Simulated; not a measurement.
# Simulated STM of MoGe2N4, 3 layers, AA', part 3 of 3

Aim: Tersoff-Hamann images and vacuum spectra of MoGe2N4, 3 layers, AA'.

Plane-wave DFT, PBE-D3(BJ), built-in PAW (the session's first sound run).

So far. Step 2 (Relaxation): The lattice constant a goes from 3.020 to 2.998 Å.

**3. Band densities for the images (continued)**

Level of this step: plane-wave DFT, PBE-D3(BJ), built-in PAW; Tersoff-Hamann images.

Band density in the ca plane at fractional y = 0.667, with atoms of Ge and N and Mo within 0.2 Å of it.

Values in Å⁻³, 5 rows by 16 columns, each cell a mean:
```
0.00 0.00 0.00 0.00 0.00 0.00 0.00 0.00 0.01 0.00 0.00 0.00 0.00 0.00 0.00 0.00
0.00 0.00 0.00 0.00 0.00 0.00 0.00 0.00 0.02 0.01 0.00 0.00 0.00 0.00 0.00 0.00
0.02 0.00 0.00 0.00 0.01 0.01 0.00 0.03 0.08 0.06 0.01 0.00 0.01 0.00 0.00 0.00
0.02 0.00 0.00 0.00 0.01 0.01 0.00 0.04 0.11 0.10 0.01 0.00 0.02 0.00 0.00 0.00
0.00 0.00 0.00 0.00 0.00 0.00 0.00 0.01 0.04 0.02 0.00 0.00 0.00 0.00 0.00 0.00
```
Columns run along c (16.0 Å, from fractional 0.31 to 0.66 of the cell), rows up along a (3.0 Å). Atoms in or near the plane, at fractional coordinates: Ge at (0.34, 0.33), N at (0.42, 0.33), Mo at (0.50, 0.33), N at (0.58, 0.33), Ge at (0.66, 0.33).

Band density in the ca plane at fractional y = 0.667, with atoms of Ge and N and Mo within 0.2 Å of it.

Values in Å⁻³, 5 rows by 16 columns, each cell a mean:
```
0.00 0.00 0.00 0.00 0.00 0.00 0.00 0.01 0.00 0.00 0.02 0.17 0.03 0.01 0.00 0.01
0.00 0.00 0.00 0.00 0.00 0.00 0.00 0.00 0.00 0.01 0.02 0.11 0.02 0.01 0.00 0.00
0.00 0.00 0.00 0.00 0.00 0.00 0.00 0.00 0.01 0.04 0.08 0.02 0.07 0.06 0.01 0.00
0.00 0.00 0.00 0.00 0.00 0.00 0.00 0.00 0.01 0.06 0.12 0.01 0.10 0.09 0.01 0.00
0.00 0.00 0.00 0.00 0.00 0.00 0.00 0.00 0.00 0.01 0.03 0.07 0.03 0.02 0.00 0.00
```
Columns run along c (16.0 Å, from fractional 0.02 to 0.38 of the cell), rows up along a (3.0 Å). Atoms in or near the plane, at fractional coordinates: Ge at (0.20, 0.33), N at (0.25, 0.33), N at (0.30, 0.33), Ge at (0.34, 0.33).

Over the biases and setpoints the corrugation runs from 0.025 to 0.43 Å.

**4. Varying the input**

A run with a changed input: it repeats the earlier run that gave the images with kpoints.mp_grid.grid from [24, 24, 1] to [6, 6, 1]; its output block differs too.

input.yaml

```yaml
crystal:
  lattice:
    - [2.9978475802, 0.0, 0.0]
    - [-1.4989237901, 2.5962121611, 0.0]
    - [0.0, 0.0, 44.8227695759]
  atoms:
    - { symbol: "N", position: [0.0, 0.0, 0.1896357606] }
    - { symbol: Ge, position: [0.3333333333, 0.6666666667, 0.2038549029] }
    - { symbol: "N", position: [0.3333333333, 0.6666666667, 0.2456932814] }
    - { symbol: Mo, position: [0.0, 0.0, 0.2727725938] }
    - { symbol: "N", position: [0.3333333333, 0.6666666667, 0.2998451253] }
    - { symbol: Ge, position: [0.3333333333, 0.6666666667, 0.3416514259] }
    - { symbol: "N", position: [0.0, 0.0, 0.3556687137] }
    - { symbol: "N", position: [0.3333333333, 0.6666666667, 0.4171099557] }
    - { symbol: Ge, position: [0.0, 0.0, 0.4311267456] }
    - { symbol: "N", position: [0.0, 0.0, 0.4729299564] }
    - { symbol: Mo, position: [0.3333333333, 0.6666666667, 0.5] }
    - { symbol: "N", position: [0.0, 0.0, 0.5270700436] }
    - { symbol: Ge, position: [0.0, 0.0, 0.5688732544] }
    - { symbol: "N", position: [0.3333333333, 0.6666666667, 0.5828900443] }
    - { symbol: "N", position: [0.0, 0.0, 0.6443312863] }
    - { symbol: Ge, position: [0.3333333333, 0.6666666667, 0.6583485741] }
    - { symbol: "N", position: [0.3333333333, 0.6666666667, 0.7001548747] }
    - { symbol: Mo, position: [0.0, 0.0, 0.7272274062] }
    - { symbol: "N", position: [0.3333333333, 0.6666666667, 0.7543067186] }
    - { symbol: Ge, position: [0.3333333333, 0.6666666667, 0.7961450971] }
    - { symbol: "N", position: [0.0, 0.0, 0.8103642394] }
kpoints:
  mp_grid: { grid: [6, 6, 1] }
hamiltonian:
  xc: pbe
  dispersion: d3bj
scf:
  occupations: { method: fermi_dirac, width: 0.05 }
  convergence: { dr2_threshold: 1.0e-09 }
  n_extra_bands: 31
efield:
  axis: 3
  dipole_correction: true
  ramp_position: 0.97
  ramp_width: 0.06
output:
  band_densities: [{ e_range: [-1.5, 0] }, { e_range: [0, 1.5] }]
  write_potential: true
  write_density: true
  volumetric_format: npy
```

Command:

```
dft run input.yaml --threads 4 --pin off --max-ram 6144MiB --backend cpu --events-out ev --progress --plain --runs-dir out
```

Numbers of over 12 decimals in the logs are rounded to 6 here.

What it wrote:

```text
[...]
Crystal: 21 atoms, lattice volume = 348.858 Å³
Basis set: ecut = 420 eV, 6605 PW (Γ)
Bands: 124, of which v1, the nominal top of the filled ones, is band 93 counted from 1 (92 counted from 0)
Symmetry: 6 space group operations
k-points: 7 of 36 (time reversal used)
[...]
SCF iter   1: F=—  HF=-45255.593545 eV  |F-HF|=—  |Δ(HF+E_count)|=         —  Δρ=4.71e-3  dr2=1.07e-1  ethr=1.77e-3  p=0.000 e·Å  D=4.11e-13 V/Å  ΔV_dip=-0.00 eV  dr2_dipole=1.27e-6  V_vac-E_F(+/−)=5.35/5.35 eV  ⟨swp⟩=7.1  Hψ=3463  notcnv=0  defer=60
[...]
SCF iter  12: F=-45255.609450 eV  HF=-45255.609450 eV  |F-HF|=2.18e-10  |Δ(HF+E_count)|=  3.27e-10  Δρ=3.64e-7  dr2=6.03e-10  ethr=1.00e-12  p=-0.000 e·Å  D=-3.72e-7 V/Å  ΔV_dip=0.00 eV  dr2_dipole=1.61e-11  V_vac-E_F(+/−)=5.03/5.03 eV  ⟨swp⟩=14.7  Hψ=3540  notcnv=0
SCF 1 converged in 12 iterations: F = -45255.609450 eV  dr2 = 6.03e-10
[...]
SCF converged after 12 iterations
Free energy (F): -45255.609450 eV
[...]
Internal energy: -45255.609446 eV  (E = F + TS)
E sigma→0 (E₀):  -45255.609448 eV
Entropy (-TS):   -0.000004 eV (-0.000 meV/atom)
Fermi energy:    7.367125 eV
Dipole field:    D = 0.000004 V/Å  (p = 0.000007 e·Å, saw-weighted, corrected)
Work function:   Φ+ = 5.0268 eV   Φ− = 5.0270 eV
[...]
--- Band table (eV; the first three rows and the last of 7) ---
  k-point 0: bands = [... 89 lower, 5.3403, 6.5613, 6.7202, 6.8761, 8.9520, 8.9789, 9.0286, 9.0597, ... 27 higher]
  k-point 1: bands = [... 89 lower, 5.2178, 6.3970, 6.4086, 6.4170, 8.7546, 8.8420, 8.9669, 9.0867, ... 27 higher]
  k-point 2: bands = [... 89 lower, 4.6209, 5.6137, 5.6353, 5.6553, 8.9283, 8.9791, 9.0303, 9.3091, ... 27 higher]
  k-point 6: bands = [... 89 lower, 5.0028, 6.1338, 6.1382, 6.1401, 7.9436, 7.9464, 7.9464, 10.0050, ... 27 higher]
--- Band densities, each state counted as filled ---
  window                                       electrons  max residual (eV)  cut levels
  e_range: [-1.5, 0]                            1.500000             2.0e-6           0
  e_range: [0, 1.5]                             3.000000             1.3e-4           0
```

It took 13 s on 4 threads of Arm Neoverse V2, shared host; peak memory 1.2 GiB; 51 s of CPU time.

```
                                      quantity  this run  earlier run  difference
                decay constant at -1.5 V (Å⁻¹)     1.213        1.213      3.9e-5
corrugation at -1.5 V, setpoint from 3.5 Å (Å)   0.03718      0.04210     -0.0049
                decay constant at +1.5 V (Å⁻¹)     1.012       0.9935       0.018
corrugation at +1.5 V, setpoint from 3.5 Å (Å)   0.02459      0.02462     -2.3e-5
```

What moves beyond 0.01 in its unit (for the dipole 0.5 % and 5e-5 e·Å, for corrugations under 0.1 Å a tenth of their size): decay constant at +1.5 V (+0.0185 Å⁻¹) and corrugation at -1.5 V, setpoint from 3.5 Å (-0.00492 Å).

The change shows in the results, which are not taken further.

**5. Varying the input: scf.n_extra_bands = 16**

Another changed input: it repeats the earlier run that gave the images with scf.n_extra_bands from 31 to 16; its output block differs too.

input.yaml, as its differences from that of step 4:

```diff
@@ -28,3 +28,3 @@
 kpoints:
-  mp_grid: { grid: [6, 6, 1] }
+  mp_grid: { grid: [24, 24, 1] }
 hamiltonian:
@@ -35,3 +35,3 @@
   convergence: { dr2_threshold: 1.0e-09 }
-  n_extra_bands: 31
+  n_extra_bands: 16
 efield:
```

What it wrote:

```text
[...]
Crystal: 21 atoms, lattice volume = 348.858 Å³
Basis set: ecut = 420 eV, 6605 PW (Γ)
Bands: 109, of which v1, the nominal top of the filled ones, is band 93 counted from 1 (92 counted from 0)
Symmetry: 6 space group operations
k-points: 61 of 576 (time reversal used)
[...]
SCF iter   1: F=—  HF=-45255.617043 eV  |F-HF|=—  |Δ(HF+E_count)|=         —  Δρ=4.73e-3  dr2=1.09e-1  ethr=1.77e-3  p=0.000 e·Å  D=4.11e-13 V/Å  ΔV_dip=-0.00 eV  dr2_dipole=1.84e-12  V_vac-E_F(+/−)=5.30/5.30 eV  ⟨swp⟩=7.5  Hψ=27020  notcnv=0  defer=45
[...]
SCF iter  12: F=-45255.627710 eV  HF=-45255.627710 eV  |F-HF|=1.46e-10  |Δ(HF+E_count)|=  6.55e-11  Δρ=2.39e-7  dr2=2.04e-10  ethr=1.00e-12  p=0.000 e·Å  D=9.62e-9 V/Å  ΔV_dip=-0.00 eV  dr2_dipole=2.62e-15  V_vac-E_F(+/−)=4.98/4.98 eV  ⟨swp⟩=11.2  Hψ=19791  notcnv=0
SCF 1 converged in 12 iterations: F = -45255.627710 eV  dr2 = 2.04e-10
[...]
SCF converged after 12 iterations
Free energy (F): -45255.627710 eV
[...]
Internal energy: -45255.627708 eV  (E = F + TS)
E sigma→0 (E₀):  -45255.627709 eV
Entropy (-TS):   -0.000001 eV (-0.000 meV/atom)
Fermi energy:    7.418036 eV
Dipole field:    D = -0.000000 V/Å  (p = -0.000000 e·Å, saw-weighted, corrected)
Work function:   Φ+ = 4.9758 eV   Φ− = 4.9758 eV
[...]
--- Band table (eV; the first three rows and the last of 61) ---
  k-point 0: bands = [... 89 lower, 5.3393, 6.5617, 6.7204, 6.8765, 8.9509, 8.9778, 9.0274, 9.0590, ... 12 higher]
  k-point 1: bands = [... 89 lower, 5.3544, 6.6059, 6.7433, 6.8788, 8.9469, 8.9647, 9.0082, 9.0102, ... 12 higher]
  k-point 2: bands = [... 89 lower, 5.3613, 6.6558, 6.7451, 6.8322, 8.8079, 8.8713, 8.9717, 9.0450, ... 12 higher]
  k-point 60: bands = [... 89 lower, 5.0017, 6.1326, 6.1366, 6.1387, 7.9454, 7.9476, 7.9476, 10.0036, ... 12 higher]
--- Band densities, each state counted as filled ---
  window                                       electrons  max residual (eV)  cut levels
  e_range: [-1.5, 0]                            1.656250             2.6e-6           0
  e_range: [0, 1.5]                             2.583333             4.9e-4           0
```

Elapsed: 1.9 min, on 4 threads; peak memory 2.7 GiB; 7.4 min of CPU time.

Numbers from this step:

| Item | Value |
| --- | --- |
| dipole along the normal | -8.19e-8 e·Å |
| decay constant at +1.5 V | 0.9934 Å⁻¹ |

Tip height over the top atom over a1 and a2. Constant current at the density 1.651e-06 e/Å^3, sample bias -1.5 V.

Ten even steps from '_' (3.484 Å) to '@' (3.526 Å):
```
@@@@@@%%##**++==--::........::--==++**##%%@@@@@@
@@@@%%##**++==--::::......::::--==++**##%%@@@@@@
%%%%##**++++==--::........::--==++++**##%%%%@@@@
%%##**++++==--::..........::--==++++**##%%%%%%%%
##**++++==--::....____....::--==++++**##########
++++====--::....______....::--====++++**********
++==----::....________....::----==++++++++++++++
----::::....__________....::::----==============
::::::....____________....::::::----------------
::........__________........::::::::::::::::::::
................................................
................................................
....::::::::::::::::........________________....
::::::----------::::::....__________________....
::----========----::::....________________....::
--====++++++====----::....______________....::--
++++++++++++++++==--::....____________....::--==
++**********++++==--::....__________....::--==++
############**++==--::....________....::--==++**
%%%%%%%%%%##**++==--::....______....::--==++**##
%%@@@@%%%%##**++==--::....____....::--==++**##%%
@@@@@@@@%%##**++==--::..........::--==++**##%%@@
@@@@@@@@%%##**++==--::........::--==++**##%%@@@@
@@@@@@%%%%##++++--::::......::::--++++##%%%%@@@@
```
Columns: a1 from 0 to 0.958; rows upwards: a2 from 0 to 0.958.

Tip height over the top atom over a1 and a2. Constant current at the density 1.106e-05 e/Å^3, sample bias +1.5 V.

Ten even steps from '_' (3.489 Å) to '@' (3.514 Å):
```
@@@@@@%%##****++==--::::::::--==++****##%%@@@@@@
@@@@%%%%##**++====--::::::--====++**##%%%%@@@@@@
%%%%%%##****====----::::----====****##%%%%%%@@@@
%%####****++==----::::::----==++****####%%%%%%%%
##******++====--::::::::--====++******##########
****++======--::::::::::--======++**************
++++====----::::::::::::----====++++++********++
======----::::::::::::::----============++======
--------::::::::::::::::----------============--
--::::::::::::::::::::::::::--------------------
::::::::::::::::::::::::::::::::::::::::::::::::
::::::--------------::::::::::..............::::
::::------====------::::::......________......::
----==============----::::..______________..::::
--======++++======----::....____________....::--
==++++******++++==----::..______________..::----
++************++====--::..____________..::--====
****######****++====--::..__________..::--====++
####%%%%####****====--::..________..::--====****
%%%%%%%%%%##****++==--::....__....::--==++****##
%%@@@@%%%%##****====--::........::--====****##%%
@@@@@@@@%%##****====--::::..::::--====****##%%@@
@@@@@@@@%%##**++==----::::::::----==++**##%%@@@@
@@@@@@%%%%##**++==----::::::----==++**##%%%%@@@@
```
Columns: a1 from 0 to 0.958; rows upwards: a2 from 0 to 0.958.

| quantity | this run | earlier run | difference |
| --- | --- | --- | --- |
| decay constant at -1.5 V (Å⁻¹) | 1.213 | 1.213 | 1.2e-5 |
| corrugation at -1.5 V, setpoint from 3.5 Å (Å) | 0.04210 | 0.04210 | 8.4e-7 |
| decay constant at +1.5 V (Å⁻¹) | 0.9934 | 0.9935 | -7.8e-5 |
| corrugation at +1.5 V, setpoint from 3.5 Å (Å) | 0.02468 | 0.02462 | 6.4e-5 |

Nothing in the table moves by 0.01 in its unit.

**6. Summary of results**

* filled states, sample bias -1 V, setpoint the mean density at 3.5 Å: corrugation 0.034 Å, highest over N
* filled states, sample bias -1.5 V, setpoint the mean density at 3.5 Å: corrugation 0.042 Å, highest over N
* filled states, sample bias -2.5 V, setpoint the mean density at 3.5 Å: corrugation 0.084 Å, highest over N
* empty states, sample bias +1 V, setpoint the mean density at 3.5 Å: corrugation 0.43 Å, highest over Ge
* empty states, sample bias +1.5 V, setpoint the mean density at 3.5 Å: corrugation 0.025 Å, highest over N
* empty states, sample bias +2.5 V, setpoint the mean density at 3.5 Å: corrugation 0.057 Å, highest over N

The bright spots lie over N in the filled states and over Ge or, by bias and height, over N in the empty states, with corrugations from 0.025 to 0.43 Å. Between 3 and 5 Å the density falls as exp(−2κz) with κ from 0.99 to 1.64 Å⁻¹, so the current drops by a factor of 7.3 to 26 per ångström. Biases count from the Fermi level of the run, which lies in the gap, so windows that don't reach a band edge give no image. The Tersoff-Hamann model takes an s-wave tip and leaves out forces between tip and sample. Spin-orbit coupling is left out, which matters for the bands of elements this heavy. The outer anions sit over the metal atoms, one of several polytypes of such layers and not the lowest for every compound.

[Logs are printed without paths, hosts, clocks, repeated set-up lines and the standing remarks that a program may print on its own settings, such as how far it seeks lower states.]

[Hosts, paths, dates, database ids (printed as entryN), source tags and the programs' standing remarks are cut or masked in the printed files.]
